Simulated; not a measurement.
# Barriers and T(E) in SiC/TaC, part 5 of 5

Aim: where the metal's Fermi level sits in the semiconductor's gap in SiC/TaC, and what the stack passes. The semiconductor is SiC zinc blende(111), undoped, with its far face capped by hydrogen, and the metal is TaC rock salt(111), in direct contact. After relaxation the nearest pair at the metal is C–Si at 2.35 Å, at a slant. The common net has a side of 3.097 Å, which strains the semiconductor by +0.0 % and the metal by -2.2 %, against typed lattice constants near PBE's. The first steps treat the bulk crystals alone.

PBE DFT, plane waves, PAW files (the session's first sound run).

So far. Step 7 (The contact's transmission, atomic planes in the …): The semiconductor's channels close between -0.35 and +1.05 eV. In the worse lead the potential repeats within 33 meV, which the program flags as too much for a lead, so a field runs through the lead, as a polar stacking gives, or the lead is short.

### 9. The same cell, other settings

This step: PBE DFT, plane waves, PAW files; ballistic transmission by layer matching between semi-infinite leads; changed: output.transmission.kmesh = [9, 9].

System of this step: SiC/TaC. The cell holds 46 atoms: 23 C, 13 Si, 9 Ta and 1 H. Cell: a = 3.097 Å, b = 3.097 Å, c = 85.207 Å, α = 90.0°, β = 90.0°, γ = 120.0°. Regions: left electrode, 20 atoms (10 C and 10 Si); barrier, 6 atoms (3 C and 3 Si); right electrode, 19 atoms (10 C and 9 Ta). Vacuum lies along c.

It is meant to test whether the mesh across the current is converged. Where the input is shown as a difference, that is against the step before, not the twin.

Input file input.yaml:

```yaml
crystal:
  lattice:
    - [3.097, 0.0, 0.0]
    - [-1.5485, 2.6820806755, 0.0]
    - [0.0, 0.0, 85.2073763053]
  atoms:
    - { symbol: C, position: [0.66666667, 0.33333333, 0.1772147043] }
    - { symbol: Si, position: [0.0, 0.0, 0.1846331857] }
    - { symbol: C, position: [0.0, 0.0, 0.2068913889] }
    - { symbol: Si, position: [0.33333333, 0.66666667, 0.2143098703] }
    - { symbol: C, position: [0.33333333, 0.66666667, 0.2365680735] }
    - { symbol: Si, position: [0.66666667, 0.33333333, 0.2439865549] }
    - { symbol: C, position: [0.66666667, 0.33333333, 0.2662447581] }
    - { symbol: Si, position: [0.0, 0.0, 0.2736632395] }
    - { symbol: C, position: [0.0, 0.0, 0.2959214427] }
    - { symbol: Si, position: [0.33333333, 0.66666667, 0.3033399241] }
    - { symbol: C, position: [0.33333333, 0.66666667, 0.3255981273] }
    - { symbol: Si, position: [0.66666667, 0.33333333, 0.3330166086] }
    - { symbol: C, position: [0.66666667, 0.33333333, 0.3552748118] }
    - { symbol: Si, position: [0.0, 0.0, 0.3626932932] }
    - { symbol: C, position: [0.0, 0.0, 0.3849514964] }
    - { symbol: Si, position: [0.33333333, 0.66666667, 0.3923699778] }
    - { symbol: C, position: [0.33333333, 0.66666667, 0.414628181] }
    - { symbol: Si, position: [0.66666667, 0.33333333, 0.4220466624] }
    - { symbol: C, position: [0.66666667, 0.33333333, 0.4442880706] }
    - { symbol: Si, position: [0.0, 0.0, 0.4517259077] }
    - { symbol: C, position: [0.0, 0.0, 0.4739628718] }
    - { symbol: Si, position: [0.33333333, 0.66666667, 0.4814176196] }
    - { symbol: C, position: [0.33333333, 0.66666667, 0.5036419287] }
    - { symbol: Si, position: [0.66666667, 0.33333333, 0.5111703757] }
    - { symbol: C, position: [0.66666667, 0.33333333, 0.5333401757] }
    - { symbol: Si, position: [0.0, 0.0, 0.5419063787] }
    - { symbol: C, position: [0.33333333, 0.66666667, 0.5597559379] }
    - { symbol: Ta, position: [0.66666667, 0.33333333, 0.5741727118] }
    - { symbol: C, position: [0.0, 0.0, 0.5892598527] }
    - { symbol: Ta, position: [0.33333333, 0.66666667, 0.6046620479] }
    - { symbol: C, position: [0.66666667, 0.33333333, 0.6200642431] }
    - { symbol: Ta, position: [0.0, 0.0, 0.6354664384] }
    - { symbol: C, position: [0.33333333, 0.66666667, 0.6508686336] }
    - { symbol: Ta, position: [0.66666667, 0.33333333, 0.6662708288] }
    - { symbol: C, position: [0.0, 0.0, 0.681673024] }
    - { symbol: Ta, position: [0.33333333, 0.66666667, 0.6970752192] }
    - { symbol: C, position: [0.66666667, 0.33333333, 0.7124774144] }
    - { symbol: Ta, position: [0.0, 0.0, 0.7278796096] }
    - { symbol: C, position: [0.33333333, 0.66666667, 0.7432818048] }
    - { symbol: Ta, position: [0.66666667, 0.33333333, 0.758684] }
    - { symbol: C, position: [0.0, 0.0, 0.7740861953] }
    - { symbol: Ta, position: [0.33333333, 0.66666667, 0.7894883905] }
    - { symbol: C, position: [0.66666667, 0.33333333, 0.8048905857] }
    - { symbol: Ta, position: [0.0, 0.0, 0.8202927809] }
    - { symbol: C, position: [0.33333333, 0.66666667, 0.8356949761] }
    - { symbol: H, position: [0.66666667, 0.33333333, 0.1643050239] }
kpoints:
  mp_grid: { grid: [12, 12, 1] }
scf:
  occupations: { method: fermi_dirac, width: 0.1 }
  max_iter: 150
hamiltonian:
  xc: pbe
efield:
  axis: 3
  dipole_correction: true
output:
  transmission:
    kmesh: [9, 9]
    e_range: [-2.5, 2.5]
    de: 0.05
    leads: [[8, 10], [35, 37]]
  dos: { projected: true, e_range: [-6, 5], de: 0.05 }
  write_potential: true
  write_density: true
  volumetric_format: npy
```

On the command line:

```console
$ dft run input.yaml --threads 4 --pin off --max-ram 12288MiB --backend cpu --events-out ev --progress --plain --runs-dir out
```

Numbers of over 12 decimals in the logs are rounded to 6 here.

The program printed:

```text
[...]
Crystal: 46 atoms, lattice volume = 707.767 Å³
Basis set: ecut = 420 eV, 13761 PW (Γ)
Bands: 177, of which v1, the nominal top of the filled ones, is band 131 counted from 1 (130 counted from 0)
Symmetry: 6 space group operations
[...]
k-points: 19 of 144 (time reversal used)
[...]
SCF iter   1: F=—  HF=-103453.703948 eV  |F-HF|=—  |Δ(HF+E_count)|=         —  Δρ=7.85e-3  dr2=2.90e1  ethr=1.77e-3  p=-0.164 e·Å  D=-4.20e-2 V/Å  ΔV_dip=3.58 eV  dr2_dipole=5.05e0  V_vac-E_F(+/−)=6.09/2.51 eV  ⟨swp⟩=10.6  Hψ=19644  notcnv=0  defer=170
[...]
SCF iter  22: F=-103453.440972 eV  HF=-103453.440972 eV  |F-HF|=2.32e-8  |Δ(HF+E_count)|=   1.04e-7  Δρ=8.92e-7  dr2=1.84e-8  ethr=3.82e-11  p=-0.133 e·Å  D=-3.40e-2 V/Å  ΔV_dip=2.90 eV  dr2_dipole=1.45e-8  V_vac-E_F(+/−)=6.67/3.77 eV  ⟨swp⟩=21.4  Hψ=16421  notcnv=0
SCF 1 converged in 22 iterations: F = -103453.440972 eV  dr2 = 1.84e-8
[...]
transmission: 69 of 684 steps passed
transmission: 138 of 684 steps passed
[...]
transmission: 684 of 684 steps passed
[...]
SCF converged after 22 iterations
Free energy (F): -103453.440972 eV
[...]
Internal energy: -103453.195048 eV  (E = F + TS)
E sigma→0 (E₀):  -103453.318010 eV
Entropy (-TS):   -0.245924 eV (-5.346 meV/atom)
Fermi energy:    7.694893 eV
Dipole field:    D = -0.034067 V/Å  (p = -0.133248 e·Å, saw-weighted, corrected)
Work function:   Φ+ = 6.6704 eV   Φ− = 3.7677 eV
[...]
--- Band table (eV; the first three rows and the last of 19) ---
  k-point 0: bands = [... 127 lower, 7.3806, 7.5496, 7.5496, 7.6722, 7.6750, 7.6750, 7.8785, 7.8785, ... 42 higher]
  k-point 1: bands = [... 127 lower, 7.3033, 7.3125, 7.5172, 7.6987, 7.7676, 7.9595, 8.0781, 8.3539, ... 42 higher]
  k-point 2: bands = [... 127 lower, 7.1036, 7.1130, 7.3332, 7.4603, 7.5676, 7.8088, 8.0858, 8.3235, ... 42 higher]
  k-point 18: bands = [... 127 lower, 7.0279, 8.5883, 8.6090, 8.6109, 8.8412, 8.9395, 8.9484, 9.1316, ... 42 higher]
--- Transmission ---
  basis      : 73 plane waves across, 57 finite elements along
  points     : 12, standing for a mesh of 9 x 9
[...]
channels       : 0.000000e0 a spin
[...]
slowest decay  : 0.1325 /Å at (0.0000, 0.0000)
[...]
channels       : 1.148148e0 a spin
[...]
slowest decay  : 0.3109 /Å at (0.3333, 0.3333)
  junction   : crystal 0 to crystal 1, 31.54 to 59.27 Å
    transmission   : 0.000000e0 a spin
[...]
```

Run time: 4.6 min. Hardware: 4 threads of Arm Neoverse V2, shared host; peak memory 4.2 GiB.

This number moved little. The mean transmission between -2.50 and +2.50 eV is 0.0865 against 0.0864 in the twin: no change within 1 %.

Side by side:

```
                  quantity  this run  sound run  difference
channels of the upper lead    1.1481     1.2037     -0.0556
```

### 10. What came out

| Quantity | Value |
| --- | --- |
| valence edge of the semiconductor lead against the Fermi level, 6 planes | -0.35 eV |
| conduction edge of the semiconductor lead against the Fermi level, 6 planes | +1.05 eV |
| valence edge of the semiconductor lead against the Fermi level, 10 planes | -0.35 eV |
| conduction edge of the semiconductor lead against the Fermi level, 10 planes | +1.05 eV |
| valence edge of the semiconductor lead against the Fermi level, 14 planes | -0.35 eV |
| conduction edge of the semiconductor lead against the Fermi level, 14 planes | +1.05 eV |

In words: The metal's Fermi level lies in the gap of the semiconductor, 1.05 eV under the first conduction channel and 0.35 eV over the last valence one, as read in the lead, away from the contact; bands can bend on the way there. The edges are read from the typed mesh and energy grid, to 0.05 eV at best; the semiconductor's potential still steps by 33 meV a period, so they depend on where the lead is cut. Adding 8 atomic planes to the layer under the metal moves the conduction edge by +0.00 eV, about one grid step or less. The semiconductor is undoped and only a few nanometres thick, with its far face capped by hydrogen. A semilocal functional narrows gaps, and the two barriers add up to the gap, so their sum is too small. No spin-orbit coupling, phonons, disorder or image charges enter; the interfaces are ordered, one cell wide and lattice-matched by strain. Semilocal gaps are too small, which can bring a band edge of the barrier nearer to the Fermi level than it is.

[Logs are printed without paths, hosts, clocks, repeated set-up lines and the standing remarks that a program may print on its own settings, such as how far it seeks lower states.]

[Hosts, paths, dates, database ids (printed as entryN), source tags and the programs' standing remarks are cut or masked in the printed files.]
